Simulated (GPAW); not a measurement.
Computed results, one entry a study.

### A Au chain with one Na atom in line: relaxation, then transmission at several levels

The cell holds 13 atoms: 12 Au and 1 Na. Its edges and angles: a = 9.000 Å, b = 9.000 Å, c = 34.210 Å, α = 90.0°, β = 90.0°, γ = 90.0°. Regions: left lead, 6 atoms (6 Au); channel, 1 atom (1 Na); right lead, 6 atoms (6 Au). Vacuum lies along a and b. The structure is stacked along c, and the current runs across the ab planes.

```yaml
method: GPAW LCAO, PAW setups; Landauer transmission from Green's functions with principal layers (ASE), zero bias (and 2 further levels or steps)
program: GPAW 26.7.0
settings_of_one_run: DZP basis, PBE, grid spacing 0.2 Å, smearing width 0.1 eV, energies (-2, 2, 0.025) eV, broadening 0.0001 eV, 1×1×3 SCF mesh, 15 k-points along the leads, period 7.8 Å, temperature 300 K, bias (0.1, 0.2, 0.5, 1, 1.5, 2) V
cost: 7 runs, 5.8 min in all on 1 thread of Arm Neoverse V2, shared host (the runs of this entry)
notes: The leads kept an estimated spacing and the cell its length, so the junction may be under some tension or compression. The geometry comes from the orbital basis, which tends to overbind, and kept the symmetry of the start, so a structure of lower symmetry may lie lower. The run had no spin polarisation, so a magnetic state, which chains and small molecules with open shells often have, wasn’t tested. Spin-orbit coupling is left out, which matters for the heavy atoms here. The currents use the zero-bias T(E) throughout, which holds only while the bias is small against the distance to the nearest feature.
conductance: 0.230 G₀
transmission_at_the_fermi_level_mean_of_the_spins: 0.230
```

In the dzp basis the junction conducts 0.230 G₀ at 300 K, with T = 0.230 a spin at the Fermi level; the sz basis reaches that conductance within 10 %. Relaxation moved atoms by up to 0.040 Å and took the conductance from 0.223 to 0.230 G₀, as a ratio a smaller change than the step from dzp to the minimal basis.

[Logs are printed without paths, hosts, clocks, repeated set-up lines and the standing remarks that a program may print on its own settings, such as how far it seeks lower states.]

[Hosts, paths, dates, database ids (printed as entryN), source tags and the programs' standing remarks are cut or masked in the printed files.]
